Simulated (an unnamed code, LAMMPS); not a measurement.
# Glassy 87SiO2-4Na2O-4ZnO-4SrO (mol %) (67 atoms): cheaper and dearer calculations compared, part 2 of 3

One fixed geometry of glassy 87SiO2-4Na2O-4ZnO-4SrO (mol %) (67 atoms) is solved on a ladder of settings. A setting counts as converged where the r.m.s. difference of forces stays under 1 % of the r.m.s. force.

unnamed code; Kohn-Sham DFT, PBE, PAW (set soft_2), plane waves.

The cell: 20 Si, 2 Na, 1 Zn, 1 Sr and 43 O. The quench rate of 50 K/ps is orders of magnitude faster than experiment. The starting topology of bonds comes from the classical model. Only the Γ point is sampled in the main run, in a cell whose shortest periodic width is 10 Å.

So far. Step 4 (Norm-conserving potentials (1240 eV)): Forces differ from the reference by 17 meV/Å r.m.s., 1.2 % of their size; the pressure by +0.11 GPa. It took 88 s and 12 cycles; the reference's time can't be set against it, since the two runs asked for unlike analyses.

### Step 5. Accuracy high

The program's preset is set to high. The cutoff stays at 420 eV, so this doesn't test the plane-wave basis.

This step: Kohn-Sham DFT, PBE, PAW (set soft_2), plane waves (unnamed code).

input.yaml reads:

```yaml
crystal:
  lattice:
    - [9.74851, 0.0, 0.0]
    - [0.0, 9.74851, 0.0]
    - [0.0, 0.0, 9.74851]
  atoms:
    [... the 67 atom lines of step 3 ...]
kpoints:
  mp_grid: { grid: [1, 1, 1] }
hamiltonian:
  xc: pbe
scf:
  occupations: { method: fermi_dirac, width: 0.025 }
output:
  forces: true
  stress: true
  populations: true
  dos:
    method: { smearing: { sigma: 0.15 } }
    de: 0.1
    projected: { site_lists: { Na: [Na], O: [O], Si: [Si], Sr: [Sr], Zn: [Zn] } }
  eigenvalues: true
accuracy: high
```

On the command line:

```console
> dft run input.yaml --threads 4 --pin off --max-ram 8192MiB --backend cpu --events-out ev --progress --plain --runs-dir out
```

Numbers of over 12 decimals in the logs are rounded to 6 here.

What it wrote:

```text
[...]
Crystal: 67 atoms, lattice volume = 926.435 Å³
Basis set: ecut = 420 eV, 18037 PW (Γ), exchange–correlation on 150×150×150 points (8 copies of the dense FFT grid, shifted against one another)
Bands: 256, of which v1, the nominal top of the filled ones, is band 189 counted from 1 (188 counted from 0)
Symmetry: 1 space group operations
[...]
k-points: 1
[...]
SCF iter   1: F=—  HF=-47016.933902 eV  |F-HF|=—  |Δ(HF+E_count)|=         —  Δρ=2.12e-3  dr2=4.42e-2  ethr=1.77e-3  ⟨swp⟩=7.0  Hψ=1327  notcnv=0  defer=17
[...]
SCF iter  11: F=—  HF=-47016.940143 eV  |F-HF|=—  |Δ(HF+E_count)|=   3.48e-9  Δρ=3.99e-7  dr2=1.51e-9  ethr=2.68e-12  ⟨swp⟩=2.0  Hψ=330  notcnv=0
SCF iter  12: F=-47016.940143 eV  HF=-47016.940143 eV  |F-HF|=7.28e-12  |Δ(HF+E_count)|=  7.35e-10  Δρ=1.79e-7  dr2=2.94e-10  ethr=1.00e-12  ⟨swp⟩=4.0  Hψ=776  notcnv=0
SCF 1 converged in 12 iterations: F = -47016.940143 eV  dr2 = 2.94e-10
[...]
SCF converged after 12 iterations
Free energy (F): -47016.940143 eV
[...]
Internal energy: -47016.940143 eV  (E = F + TS)
E sigma→0 (E₀):  -47016.940143 eV
Fermi energy:    5.537656 eV
[...]
Σ components = -47016.940143   (vs F -47016.940143, Δ=0.00e0)
--- Forces (eV/Å), atoms counted from 1 ---
  atom   1  Si     0.37883424     5.96076293    -0.08380642
  atom   2  Si     0.49608526    -0.92483949    -0.04623058
  atom   3  Si     2.32663943    -2.89156697     1.52054231
  atom   4  Si     2.94322561    -0.41666120    -0.08351515
[...]
atom  67  O     -0.50570070    -0.29091022    -0.93985510
  max |Σ_I F_I| component: 1.83e-5 eV/Å
--- Stress (GPa, compression-positive) ---
        5.233460      -0.812079      -0.273871
       -0.812081       2.457385       1.641594
       -0.273871       1.641599       6.486663
  P = ⅓ Tr σ = 4.7258 GPa (47.258 kbar)
--- Band table (eV) ---
[...]
--- Löwdin populations: 67 sites ---
  site symbol       q [e]
     0     Si      2.2177
     1     Si      2.2036
     2     Si      2.2034
[...]
66      O      6.9354
  spilling = 0.012632 (of n_electrons = 378.000000)
```

Run time: 20 s. Hardware: 4 threads of Arm Neoverse N1, shared host; peak memory 1.1 GiB; 75 s of CPU time.

Forces differ from the reference by 0.018 meV/Å r.m.s., 0.0012 % of their size, well within a tolerance of 1 %.

### Step 6. R2SCAN+rVV10 (500 eV)

The model changes to r2SCAN+rVV10: the semilocal functional is swapped along with the treatment of dispersion, so the differences belong to both. Besides, the cutoff goes from 420 to 500 eV.

This step: Kohn-Sham DFT, r2SCAN+rVV10, PAW (set soft_2), plane waves (unnamed code).

input.yaml, the sections that differ from step 5:

```yaml
hamiltonian:
  xc: r2scan
  dispersion: rvv10
output:
  forces: true
  stress: true
  populations: intrinsic
  dos:
    method: { smearing: { sigma: 0.08 } }
    de: 0.1
    projected: { site_lists: { Na: [Na], O: [O], Si: [Si], Sr: [Sr], Zn: [Zn] } }
  eigenvalues: true
# crystal, kpoints, scf: as in step 5
# accuracy: removed
```

What it wrote:

```text
[...]
Crystal: 67 atoms, lattice volume = 926.435 Å³
Basis set: ecut = 500 eV, 23583 PW (Γ), exchange–correlation on 320×320×320 points (64 copies of the dense FFT grid, shifted against one another)
Bands: 256, of which v1, the nominal top of the filled ones, is band 189 counted from 1 (188 counted from 0)
Symmetry: 1 space group operations
[...]
k-points: 1
[... 6 lines on functional and potentials left out ...]
rVV10 density: all electrons in the spheres
[...]
SCF iter   1: F=—  HF=-47135.953659 eV  |F-HF|=—  |Δ(HF+E_count)|=         —  Δρ=7.42e-3  dr2=4.62e-1  dr2_τ=5.33e0  ethr=1.77e-3  ⟨swp⟩=7.0  Hψ=1331  notcnv=0  defer=23
[...]
SCF iter   9: F=—  HF=-47137.741600 eV  |F-HF|=—  |Δ(HF+E_count)|=   1.57e-8  Δρ=3.18e-6  dr2=1.05e-7  dr2_τ=1.14e-8  ethr=4.11e-10  ⟨swp⟩=2.0  Hψ=351  notcnv=0  defer=63
SCF iter  10: F=-47137.741600 eV  HF=-47137.741600 eV  |F-HF|=4.63e-9  |Δ(HF+E_count)|=   5.62e-8  Δρ=1.51e-6  dr2=2.13e-8  dr2_τ=2.42e-9  ethr=2.65e-11  ⟨swp⟩=16.0  Hψ=1600  notcnv=0
SCF 1 converged in 10 iterations: F = -47137.741600 eV  dr2 = 2.13e-8
[...]
SCF converged after 10 iterations
Free energy (F): -47137.741600 eV
[...]
Internal energy: -47137.741600 eV  (E = F + TS)
E sigma→0 (E₀):  -47137.741600 eV
Fermi energy:    5.392536 eV
[...]
Σ components = -47137.741600   (vs F -47137.741600, Δ=0.00e0)
--- Forces (eV/Å), atoms counted from 1 ---
  atom   1  Si     0.41765335     6.05785776    -0.04574674
  atom   2  Si     0.46799782    -0.92778472    -0.05344693
  atom   3  Si     2.43951097    -2.89820344     1.60169946
  atom   4  Si     2.94700893    -0.39993736     0.00164979
[...]
atom  67  O     -0.38493082    -0.02002272    -0.80800719
  max |Σ_I F_I| component: 8.67e-5 eV/Å
--- Stress (GPa, compression-positive) ---
       -0.153859      -0.872849      -0.386656
       -0.872851      -3.025380       1.730042
       -0.386655       1.730043       1.412245
  P = ⅓ Tr σ = -0.5890 GPa (-5.890 kbar)
--- Band table (eV) ---
[...]
--- intrinsic populations: 67 sites ---
  site symbol       q [e]
     0     Si      2.1719
     1     Si      2.1599
     2     Si      2.1571
[...]
66      O      7.0827
  spilling = 0.000000 (of n_electrons = 378.000000)
```

Wall time 2.2 min (4 threads); peak memory 3 GiB; 8.7 min of CPU time.

Keys that differ from the reference: hamiltonian.dispersion = "rvv10" and hamiltonian.xc = "r2scan".

Forces differ from the reference by 121 meV/Å r.m.s., 8.3 % of their size; the pressure by -5.3 GPa and the gap by +0.47 eV. It took 2.2 min and 10 cycles; the reference's time can't be set against it, since the two runs asked for unlike analyses.

### Step 7. K-mesh 2×2×2

A denser mesh tests the sampling of the Brillouin zone.

This step: Kohn-Sham DFT, PBE, PAW (set soft_2), plane waves (unnamed code).

input.yaml, the sections that differ from step 6:

```yaml
kpoints:
  mp_grid: { grid: [2, 2, 2] }
hamiltonian:
  xc: pbe
output:
  forces: true
  stress: true
  populations: true
  dos:
    method: { smearing: { sigma: 0.15 } }
    de: 0.1
    projected: { site_lists: { Na: [Na], O: [O], Si: [Si], Sr: [Sr], Zn: [Zn] } }
  eigenvalues: true
# crystal, scf: as in step 6
```

What it wrote:

```text
[...]
Crystal: 67 atoms, lattice volume = 926.435 Å³
Basis set: ecut = 420 eV, 18037 PW (Γ), exchange–correlation on 144×144×144 points (8 copies of the dense FFT grid, shifted against one another)
Bands: 256, of which v1, the nominal top of the filled ones, is band 189 counted from 1 (188 counted from 0)
Symmetry: 1 space group operations
[...]
k-points: 8
[...]
SCF iter   1: F=—  HF=-47017.051516 eV  |F-HF|=—  |Δ(HF+E_count)|=         —  Δρ=2.11e-3  dr2=4.28e-2  ethr=1.77e-3  ⟨swp⟩=7.0  Hψ=10606  notcnv=0  defer=163
[...]
SCF iter   8: F=—  HF=-47017.058568 eV  |F-HF|=—  |Δ(HF+E_count)|=   7.04e-7  Δρ=4.47e-6  dr2=2.19e-7  ethr=4.36e-10  ⟨swp⟩=2.0  Hψ=2693  notcnv=0  defer=491
SCF iter   9: F=-47017.058569 eV  HF=-47017.058569 eV  |F-HF|=2.97e-9  |Δ(HF+E_count)|=   1.68e-7  Δρ=2.34e-6  dr2=4.94e-8  ethr=2.65e-11  ⟨swp⟩=14.2  Hψ=11899  notcnv=0
SCF 1 converged in 9 iterations: F = -47017.058569 eV  dr2 = 4.94e-8
[...]
SCF converged after 9 iterations
Free energy (F): -47017.058569 eV
[...]
Internal energy: -47017.058569 eV  (E = F + TS)
E sigma→0 (E₀):  -47017.058569 eV
Fermi energy:    5.560062 eV
[...]
Σ components = -47017.058569   (vs F -47017.058569, Δ=0.00e0)
--- Forces (eV/Å), atoms counted from 1 ---
  atom   1  Si     0.37704648     5.95457210    -0.07843180
  atom   2  Si     0.49617795    -0.93142785    -0.04287220
  atom   3  Si     2.31594436    -2.90041824     1.52378281
  atom   4  Si     2.94366667    -0.41762163    -0.08100476
[...]
atom  67  O     -0.50799861    -0.29538943    -0.94059389
  max |Σ_I F_I| component: 1.20e-4 eV/Å
--- Stress (GPa, compression-positive) ---
        5.275494      -0.804031      -0.269266
       -0.804033       2.490664       1.640799
       -0.269266       1.640805       6.480731
  P = ⅓ Tr σ = 4.7490 GPa (47.490 kbar)
--- Band table (eV; the first three rows and the last of 8) ---
[...]
--- Löwdin populations: 67 sites ---
  site symbol       q [e]
     0     Si      2.2186
     1     Si      2.2038
     2     Si      2.2033
[...]
66      O      6.9344
  spilling = 0.012629 (of n_electrons = 378.000000)
```

Elapsed: 2.2 min, on 4 threads; peak memory 4.9 GiB.

Forces differ from the reference by 7.3 meV/Å r.m.s., 0.50 % of their size, within a tolerance of 1 %; the energy by -1.8 meV/atom and the pressure by +0.023 GPa. It took 2.2 min and 9 cycles; the reference's time can't be set against it, since the two runs asked for unlike analyses.

### Step 8. Functional BLYP

BLYP pairs Becke exchange with LYP correlation, a common choice for molecules and liquids; it tends to underbind solids.

This step: Kohn-Sham DFT, BLYP, PAW (set soft_2), plane waves (unnamed code).

Edit input.yaml of step 7 so:

```diff
@@ -8,5 +8,5 @@
 kpoints:
-  mp_grid: { grid: [2, 2, 2] }
+  mp_grid: { grid: [1, 1, 1] }
 hamiltonian:
-  xc: pbe
+  xc: blyp
 scf:
@@ -16,3 +16,3 @@
   stress: true
-  populations: true
+  populations: intrinsic
   dos:
```

What it wrote:

```text
[...]
Crystal: 67 atoms, lattice volume = 926.435 Å³
Basis set: ecut = 420 eV, 18037 PW (Γ), exchange–correlation on 144×144×144 points (8 copies of the dense FFT grid, shifted against one another)
Bands: 256, of which v1, the nominal top of the filled ones, is band 189 counted from 1 (188 counted from 0)
Symmetry: 1 space group operations
[...]
k-points: 1
[...]
SCF iter   1: F=—  HF=-47206.126650 eV  |F-HF|=—  |Δ(HF+E_count)|=         —  Δρ=1.42e-2  dr2=1.14e0  ethr=1.77e-3  ⟨swp⟩=7.0  Hψ=1321  notcnv=0  defer=19
[...]
SCF iter   9: F=—  HF=-47205.778442 eV  |F-HF|=—  |Δ(HF+E_count)|=   2.19e-7  Δρ=5.04e-6  dr2=2.02e-7  ethr=1.79e-10  ⟨swp⟩=2.0  Hψ=363  notcnv=0  defer=63
SCF iter  10: F=-47205.778442 eV  HF=-47205.778442 eV  |F-HF|=1.45e-9  |Δ(HF+E_count)|=   2.23e-8  Δρ=1.31e-6  dr2=1.68e-8  ethr=2.65e-11  ⟨swp⟩=14.0  Hψ=1606  notcnv=0
SCF 1 converged in 10 iterations: F = -47205.778442 eV  dr2 = 1.68e-8
[...]
SCF converged after 10 iterations
Free energy (F): -47205.778442 eV
[...]
Internal energy: -47205.778442 eV  (E = F + TS)
E sigma→0 (E₀):  -47205.778442 eV
Fermi energy:    5.816364 eV
[...]
Σ components = -47205.778442   (vs F -47205.778442, Δ=0.00e0)
--- Forces (eV/Å), atoms counted from 1 ---
  atom   1  Si     0.35920103     5.88364052    -0.09859581
  atom   2  Si     0.48587700    -0.84607557    -0.04691850
  atom   3  Si     2.28901299    -2.90171170     1.54799002
  atom   4  Si     2.89676809    -0.40358657     0.02953230
[...]
atom  67  O     -0.37800488    -0.31299226    -0.85620126
  max |Σ_I F_I| component: 8.92e-5 eV/Å
--- Stress (GPa, compression-positive) ---
        6.628588      -0.764659      -0.275102
       -0.764656       3.815845       1.498702
       -0.275104       1.498689       7.999715
  P = ⅓ Tr σ = 6.1480 GPa (61.480 kbar)
--- Band table (eV) ---
[...]
--- intrinsic populations: 67 sites ---
  site symbol       q [e]
     0     Si      2.2132
     1     Si      2.2037
     2     Si      2.2026
[...]
66      O      7.0568
  spilling = -0.000000 (of n_electrons = 378.000000)
```

Wall time 17 s (4 threads); peak memory 1.1 GiB; 64 s of CPU time.

Forces differ from the reference by 34 meV/Å r.m.s., 2.3 % of their size; the pressure by +1.4 GPa and the gap by +0.0097 eV.

### Step 9. Cutoff 200 eV

The basis is cut, and this run measures the price in accuracy. It goes from 420 to 200 eV.

This step: Kohn-Sham DFT, PBE, PAW (set soft_2), plane waves (unnamed code).

input.yaml, the sections that differ from step 8:

```yaml
hamiltonian:
  xc: pbe
output:
  forces: true
  stress: true
  populations: true
  dos:
    method: { smearing: { sigma: 0.08 } }
    de: 0.1
    projected: { site_lists: { Na: [Na], O: [O], Si: [Si], Sr: [Sr], Zn: [Zn] } }
  eigenvalues: true
basis:
  ecutwfc: "200 eV"
# crystal, kpoints, scf: as in step 8
```

What it wrote:

```text
Warning: basis.ecutwfc = 200 eV is below the records' recommended 420 eV, and the density's cutoff is lower with it unless basis.ecutrho_ratio is high enough to keep the records' density cutoff: compare with a run at a higher cutoff
[...]
Crystal: 67 atoms, lattice volume = 926.435 Å³
Basis set: ecut = 200 eV, 6031 PW (Γ), exchange–correlation on 90×90×90 points (8 copies of the dense FFT grid, shifted against one another)
Bands: 256, of which v1, the nominal top of the filled ones, is band 189 counted from 1 (188 counted from 0)
Symmetry: 1 space group operations
[...]
k-points: 1
[...]
SCF iter   1: F=—  HF=-46748.409023 eV  |F-HF|=—  |Δ(HF+E_count)|=         —  Δρ=1.30e-1  dr2=6.06e1  ethr=1.77e-3  ⟨swp⟩=6.0  Hψ=1137  notcnv=0  defer=40
[...]
SCF iter  11: F=-46726.055585 eV  HF=-46726.055585 eV  |F-HF|=1.08e-9  |Δ(HF+E_count)|=   5.87e-8  Δρ=7.45e-7  dr2=4.02e-9  ethr=2.65e-11  ⟨swp⟩=16.0  Hψ=1480  notcnv=0
SCF 1 converged in 11 iterations: F = -46726.055585 eV  dr2 = 4.02e-9
[...]
SCF converged after 11 iterations
Free energy (F): -46726.055585 eV
[...]
Internal energy: -46726.055585 eV  (E = F + TS)
E sigma→0 (E₀):  -46726.055585 eV
Fermi energy:    5.417326 eV
[...]
--- Forces (eV/Å), atoms counted from 1 ---
  atom   1  Si     0.25835882     5.07576772     0.12087743
  atom   2  Si     0.32301573    -0.74002826    -0.25309517
  atom   3  Si     2.13878097    -2.33661990     1.14154929
  atom   4  Si     2.34194001    -0.58277572     0.33110318
  atom   5  Si    -0.39925813     0.00065323     0.71207675
  atom   6  Si    -1.24242284     0.41231110     4.01762809
  atom   7  Si     0.03595401    -0.58748445     1.01642080
  atom   8  Si    -1.96242279    -1.23294175    -0.18227826
  atom   9  Si     0.77396380    -1.45250090     0.36359040
  atom  10  Si    -0.73469141    -0.94326962     0.05404208
  atom  11  Si     0.89739228    -0.58209068    -2.23768580
  atom  12  Si     1.35018707     1.61698218     0.23782537
  atom  13  Si     2.51703966     1.06198354     0.65716936
  atom  14  Si    -0.52797456     0.82506825    -0.62640633
[...]
atom  66  O     -0.86514781     0.06751893    -1.29955225
  atom  67  O      0.12214838    -0.90945205     0.04164439
  max |Σ_I F_I| component: 2.65e-3 eV/Å
--- Stress (GPa, compression-positive) ---
        7.560137      -0.406736      -0.398517
       -0.406735       5.354765       1.081113
       -0.398519       1.081108       7.708037
  P = ⅓ Tr σ = 6.8743 GPa (68.743 kbar)
--- Band table (eV) ---
[...]
--- Löwdin populations: 67 sites ---
  site symbol       q [e]
     0     Si      2.1410
     1     Si      2.1254
     2     Si      2.1294
[...]
66      O      6.9785
  spilling = 0.010464 (of n_electrons = 378.000000)
```

Run time: 7.9 s. Hardware: 4 threads; peak memory 0.55 GiB; 29 s of CPU time.

The program notes that the cutoff lies under the one recommended for these potentials.

Forces differ from the reference by 348 meV/Å r.m.s., 24 % of their size, far over a tolerance of 1 %; the energy by +4342 meV/atom, the pressure by +2.1 GPa and the gap by -0.36 eV. The setting is coarser than the default on purpose.

### Step 10. Functional r2SCAN (500 eV)

The meta-GGA r2SCAN uses the kinetic energy density as well as the density and its gradient. Besides, the cutoff goes from 420 to 500 eV.

This step: Kohn-Sham DFT, r2SCAN, PAW (set soft_2), plane waves (unnamed code).

Edit input.yaml of step 9 so:

```diff
@@ -10,3 +10,3 @@
 hamiltonian:
-  xc: pbe
+  xc: r2scan
 scf:
@@ -22,3 +22 @@
   eigenvalues: true
-basis:
-  ecutwfc: "200 eV"
```

What it wrote:

```text
[...]
Crystal: 67 atoms, lattice volume = 926.435 Å³
Basis set: ecut = 500 eV, 23583 PW (Γ), exchange–correlation on 288×288×288 points (64 copies of the dense FFT grid, shifted against one another)
Bands: 256, of which v1, the nominal top of the filled ones, is band 189 counted from 1 (188 counted from 0)
Symmetry: 1 space group operations
[...]
k-points: 1
[...]
SCF iter   1: F=—  HF=-47161.935917 eV  |F-HF|=—  |Δ(HF+E_count)|=         —  Δρ=8.23e-3  dr2=5.92e-1  dr2_τ=5.49e0  ethr=1.77e-3  ⟨swp⟩=7.0  Hψ=1331  notcnv=0  defer=22
[...]
SCF iter   9: F=—  HF=-47163.692374 eV  |F-HF|=—  |Δ(HF+E_count)|=   6.78e-8  Δρ=3.71e-6  dr2=1.49e-7  dr2_τ=1.38e-8  ethr=5.16e-10  ⟨swp⟩=2.0  Hψ=346  notcnv=0  defer=63
SCF iter  10: F=-47163.692375 eV  HF=-47163.692375 eV  |F-HF|=1.22e-8  |Δ(HF+E_count)|=   1.10e-7  Δρ=2.17e-6  dr2=4.15e-8  dr2_τ=5.04e-9  ethr=2.65e-11  ⟨swp⟩=16.0  Hψ=1599  notcnv=0
SCF 1 converged in 10 iterations: F = -47163.692375 eV  dr2 = 4.15e-8
[...]
SCF converged after 10 iterations
Free energy (F): -47163.692375 eV
[...]
Internal energy: -47163.692375 eV  (E = F + TS)
E sigma→0 (E₀):  -47163.692375 eV
Fermi energy:    5.461589 eV
[...]
Σ components = -47163.692375   (vs F -47163.692375, Δ=0.00e0)
--- Forces (eV/Å), atoms counted from 1 ---
  atom   1  Si     0.41992392     6.06916257    -0.04253990
  atom   2  Si     0.46187026    -0.92909057    -0.05435740
  atom   3  Si     2.45017563    -2.90064930     1.61197574
  atom   4  Si     2.94612389    -0.39955462     0.01720482
[...]
atom  67  O     -0.35706915     0.00176514    -0.77997869
  max |Σ_I F_I| component: 1.02e-4 eV/Å
--- Stress (GPa, compression-positive) ---
        0.450668      -0.886373      -0.398321
       -0.886375      -2.430575       1.731661
       -0.398319       1.731662       2.066032
  P = ⅓ Tr σ = 0.0287 GPa (0.287 kbar)
--- Band table (eV) ---
[...]
--- Löwdin populations: 67 sites ---
  site symbol       q [e]
     0     Si      2.1513
     1     Si      2.1368
     2     Si      2.1346
[...]
66      O      6.9716
  spilling = 0.012558 (of n_electrons = 378.000000)
```

The job ended after 47 s (4 threads; peak memory 2.3 GiB).

Forces differ from the reference by 132 meV/Å r.m.s., 9.1 % of their size; the pressure by -4.7 GPa and the gap by +0.55 eV. It took 47 s and 10 cycles; the reference's time can't be set against it, since the two runs asked for unlike analyses.

(Part 2 of 3 ends here.)

[Logs are printed without paths, hosts, clocks, repeated set-up lines and the standing remarks that a program may print on its own settings, such as how far it seeks lower states.]

[Hosts, paths, dates, database ids (printed as entryN), source tags and the programs' standing remarks are cut or masked in the printed files.]
